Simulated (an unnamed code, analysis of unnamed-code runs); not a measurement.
**BN (P6_3/mmc): the host for defect calculations**

Aim: the runs on the perfect crystal BN (P6_3/mmc) that a defect calculation needs first.

Method: plane-wave PAW DFPT, PBEsol; dielectric tensors, Born charges and zone-centre modes of the host, in the first sound run; inputs show where later runs differ, in the unnamed code.

## Step 1: Starting point

It takes space group P6_3/mmc (No. 194, hexagonal). The conventional cell has a = 2.504 Å, b = 2.504 Å, c = 6.661 Å, α = 90.00°, β = 90.00°, γ = 120.00°. Nearest to B lie 3 N at 1.45 Å. Nearest to N lie 3 B at 1.45 Å. Farther neighbours and most contacts between anions are not listed.

## Step 2: Dielectric tensors of the host

The response to a uniform electric field gives the electronic dielectric tensor.

Contents of eps/input.yaml:

```yaml
crystal:
  lattice:
    - [2.504, 0.0, 0.0]
    - [-1.252, 2.168528, 0.0]
    - [0.0, 0.0, 6.661]
  atoms:
    - { symbol: B, position: [0.3333333333, 0.6666666667, 0.25] }
    - { symbol: B, position: [0.6666666667, 0.3333333333, 0.75] }
    - { symbol: "N", position: [0.6666666667, 0.3333333333, 0.25] }
    - { symbol: "N", position: [0.3333333333, 0.6666666667, 0.75] }
basis:
  ecutwfc: 420
hamiltonian:
  xc: pbesol
kpoints:
  mp_grid: { grid: [11, 11, 4] }
scf:
  occupations: { method: fixed }
  max_iter: 100
phonons:
  method: dfpt
  dielectric: true
  rigid_motions: translations
```

The run is started by

```console
dft run input.yaml --threads 12 --pin off --max-ram 56524MiB --backend cuda --events-out ev --progress --plain --runs-dir out --max-vram 78GiB
```

Numbers of over 12 decimals in the logs are rounded to 6 here.

The log of the run:

```text
Engine: dft, aarch64-unknown-linux-gnu
[...]
Pseudopotential: B, paw, valence charge 3, recommended cutoff 420 eV (normal), B.paw
Pseudopotential: N, paw, valence charge 5, recommended cutoff 420 eV (normal), N.paw
Functional definition: PBEsol
[...]
Crystal: 4 atoms, lattice volume = 36.169 Å³
Basis set: ecut = 420 eV, 713 PW (Γ), exchange–correlation on 36×36×96 points (8 copies of the dense FFT grid, shifted against one another)
Bands: 12, of which v1, the nominal top of the filled ones, is band 8 counted from 1 (7 counted from 0)
[...]
k-points: 138 of 484 (irreducible under 2 space group operations, time reversal used)
[...]
Functional: x = pbesol(κ = 0.804, μ = 0.123457), c = pbesol(β = 0.046)
SCF iter   1: F=—  HF=-1067.560452 eV  |F-HF|=—  |Δ(HF+E_count)|=         —  Δρ=8.62e-3  dr2=2.42e-2  ethr=1.77e-3  ⟨swp⟩=5.0  Hψ=8981  notcnv=0  defer=249
[...]
SCF iter   2: F=—  HF=-1067.554583 eV  |F-HF|=—  |Δ(HF+E_count)|=   5.87e-3  Δρ=3.03e-3  dr2=2.32e-3  ethr=1.51e-4  ⟨swp⟩=2.6  Hψ=3974  notcnv=0  defer=276
[...]
SCF iter   6: F=—  HF=-1067.554129 eV  |F-HF|=—  |Δ(HF+E_count)|=   6.66e-8  Δρ=1.35e-6  dr2=3.75e-10  ethr=3.10e-10  ⟨swp⟩=2.0  Hψ=2694  notcnv=0  defer=36
SCF iter   7: F=-1067.554129 eV  HF=-1067.554129 eV  |F-HF|=9.09e-13  |Δ(HF+E_count)|=   1.52e-9  Δρ=2.01e-7  dr2=9.21e-12  ethr=1.00e-12  ⟨swp⟩=8.7  Hψ=10342  notcnv=0
SCF 1 converged in 7 iterations: F = -1067.554129 eV  dr2 = 9.21e-12
[...]
SCF converged after 7 iterations
Free energy (F): -1067.554129 eV
[...]
Fermi energy:    4.654236 eV
--- Per-component energies (eV) ---
[...]
--- Band table (eV; the first three rows and the last of 138) ---
[...]
--- Phonons (Γ-DFPT): 4 representative perturbations + reference (Σ response iterations 16) ---
  k mesh reduced under 2 symmetry operations, with k and −k counted as one. Each operation leaves every solved perturbation unchanged. A smaller set is not considered because the run solves the response to a homogeneous field
  ASR residual: 1.747e-4 → 0.000e0 eV/Å²; symmetrization residual: 6.728e-11 eV/Å²
  ASR residual per site (eV/Å²): 4.72e-6 4.72e-6 1.75e-4 1.75e-4
  Γ frequencies (cm⁻¹): 0.00 0.00 0.00 44.39 44.39 99.12 742.01 791.42 1362.28 1362.28 1362.36 1362.36
  ε∞ (high-frequency dielectric tensor):
        4.791309    -0.000000     0.000000
        0.000000     4.791309     0.000000
        0.000000     0.000000     2.727416
  ε⁰ (static dielectric tensor: ions relaxed, cell fixed):
        6.559790     0.000000     0.000000
        0.000000     6.559790     0.000000
        0.000000     0.000000     3.172545
  ε⁰ − ε∞ (ionic part):
        1.768482     0.000000     0.000000
        0.000000     1.768482     0.000000
        0.000000     0.000000     0.445129
  softest optical mode at Γ: 44.39 cm⁻¹; the repairs (sum rule, projections) moved no ω² at Γ by more than (1.84 cm⁻¹)²
  Born effective charges Z* (e; rows j = field, columns β = displacement):
    site 0:
         2.71298   -0.00000    0.00000
         0.00000    2.71298    0.00000
         0.00000   -0.00000    0.74132
    site 1:
         2.71298    0.00000    0.00000
        -0.00000    2.71298    0.00000
        -0.00000   -0.00000    0.74132
    site 2:
        -2.71298    0.00000   -0.00000
        -0.00000   -2.71298   -0.00000
         0.00000    0.00000   -0.74132
    site 3:
        -2.71298    0.00000   -0.00000
         0.00000   -2.71298   -0.00000
        -0.00000    0.00000   -0.74132
  Z* charge neutrality: 9.313e-6 e pre-enforcement
  k-mesh period / interband length: 27.5 Å / 1.34 Å = 20.60 at k = (0.0909, 0.4545, 0.2500), direct gap 4.818 eV — 14 or more, which is no proof of convergence
  optical modes at Γ without the LO–TO term, one row a degenerate level:
      ω (cm⁻¹)  modes    IR ((D/Å)²/amu)
         44.39      2             0.0000
         99.12      1             0.0000
        742.01      1             4.1561
        791.42      1             0.0000
       1362.28      2             0.0000
       1362.36      2           111.3249
  optical modes at Γ + LO–TO along q̂ = [1.0000, 0.0000, 0.0000]:
      ω (cm⁻¹)  modes    IR ((D/Å)²/amu)
         44.39      2             0.0000
         99.12      1             0.0000
        742.01      1             4.1561
        791.42      1             0.0000
       1362.28      2             0.0000
       1362.36      1            55.6624
       1594.08      1            55.6624
  optical modes at Γ + LO–TO along q̂ = [0.0000, 1.0000, 0.0000]:
      ω (cm⁻¹)  modes    IR ((D/Å)²/amu)
         44.39      2             0.0000
         99.12      1             0.0000
        742.01      1             4.1561
        791.42      1             0.0000
       1362.28      2             0.0000
       1362.36      1            55.6624
       1594.08      1            55.6624
  optical modes at Γ + LO–TO along q̂ = [0.0000, 0.0000, 1.0000]:
      ω (cm⁻¹)  modes    IR ((D/Å)²/amu)
         44.39      2             0.0000
         99.12      1             0.0000
        791.42      1             0.0000
        800.27      1             4.1561
       1362.28      2             0.0000
       1362.36      2           111.3249
[...]
```

The job ended after 3.7 s (1 × NVIDIA GB200 with 12 threads of Arm Neoverse V2, shared host; peak memory 1.3 GiB; 16 s of CPU time).

In the SCF lines HF is the Harris–Foulkes energy and dr2 the Hartree energy of the density residual, in eV; the loop may stop once dr2 is under the threshold and the program's other checks hold. Hψ counts applications of the Hamiltonian.

Electronic dielectric tensor:

```
4.79 0.00 0.00
0.00 4.79 0.00
0.00 0.00 2.73
```

Static dielectric tensor:

```
6.56 0.00 0.00
0.00 6.56 0.00
0.00 0.00 3.17
```

The principal values of the electronic dielectric tensor are 2.73, 4.79 and 4.79. The principal values of the static dielectric tensor are 3.17, 6.56 and 6.56.

## Step 3: Primitive cell on a dense mesh

A dense mesh gives the host's converged energy, against which the supercell's sampling is tested.

This step: plane-wave PAW DFT, PBEsol; single point of the host's primitive cell on a dense mesh (unnamed code).

Contents of dense/input.yaml:

```yaml
crystal:
  lattice:
    - [2.504, 0.0, 0.0]
    - [-1.252, 2.168528, 0.0]
    - [0.0, 0.0, 6.661]
  atoms:
    - { symbol: B, position: [0.3333333333, 0.6666666667, 0.25] }
    - { symbol: B, position: [0.6666666667, 0.3333333333, 0.75] }
    - { symbol: "N", position: [0.6666666667, 0.3333333333, 0.25] }
    - { symbol: "N", position: [0.3333333333, 0.6666666667, 0.75] }
basis:
  ecutwfc: 420
  xc_grid: 2
hamiltonian:
  xc: pbesol
kpoints:
  mp_grid: { grid: [13, 13, 4] }
scf:
  occupations: { method: fermi_dirac, width: 0.01 }
  max_iter: 80
```

The log of the run:

```text
[...]
Crystal: 4 atoms, lattice volume = 36.169 Å³
Basis set: ecut = 420 eV, 713 PW (Γ), exchange–correlation on 36×36×90 points (8 copies of the dense FFT grid, shifted against one another)
Bands: 12, of which v1, the nominal top of the filled ones, is band 8 counted from 1 (7 counted from 0)
[...]
k-points: 63 of 676
[...]
SCF iter   1: F=—  HF=-1067.560620 eV  |F-HF|=—  |Δ(HF+E_count)|=         —  Δρ=8.62e-3  dr2=2.42e-2  ethr=1.77e-3  ⟨swp⟩=6.1  Hψ=4771  notcnv=0
[...]
SCF iter   2: F=—  HF=-1067.554753 eV  |F-HF|=—  |Δ(HF+E_count)|=   5.87e-3  Δρ=3.01e-3  dr2=2.29e-3  ethr=1.51e-4  ⟨swp⟩=2.7  Hψ=1949  notcnv=0
[...]
SCF iter   5: F=—  HF=-1067.554310 eV  |F-HF|=—  |Δ(HF+E_count)|=   2.26e-5  Δρ=1.81e-5  dr2=5.81e-8  ethr=2.03e-8  ⟨swp⟩=2.2  Hψ=1164  notcnv=0
SCF iter   6: F=-1067.554310 eV  HF=-1067.554310 eV  |F-HF|=1.24e-9  |Δ(HF+E_count)|=   6.77e-8  Δρ=1.33e-6  dr2=3.52e-10  ethr=3.63e-10  ⟨swp⟩=1.0  Hψ=2235  notcnv=0
SCF 1 converged in 6 iterations: F = -1067.554310 eV  dr2 = 3.52e-10
[...]
SCF converged after 6 iterations
Free energy (F): -1067.554310 eV
[...]
Fermi energy:    6.771696 eV
[...]
```

Run time: 1 s. Hardware: 1 × NVIDIA GB200 with 12 threads; peak memory 0.98 GiB.

(Continued in part 2 of 2.)

[Logs are printed without paths, hosts, clocks, repeated set-up lines and the standing remarks that a program may print on its own settings, such as how far it seeks lower states.]

[Hosts, paths, dates, database ids (printed as entryN), source tags and the programs' standing remarks are cut or masked in the printed files.]

[Runs of the host that timed out are not shown.]

[For some hosts the program warned that the k-mesh of the response run may be too coarse for force constants and the static dielectric constant; such warnings are not always shown.]
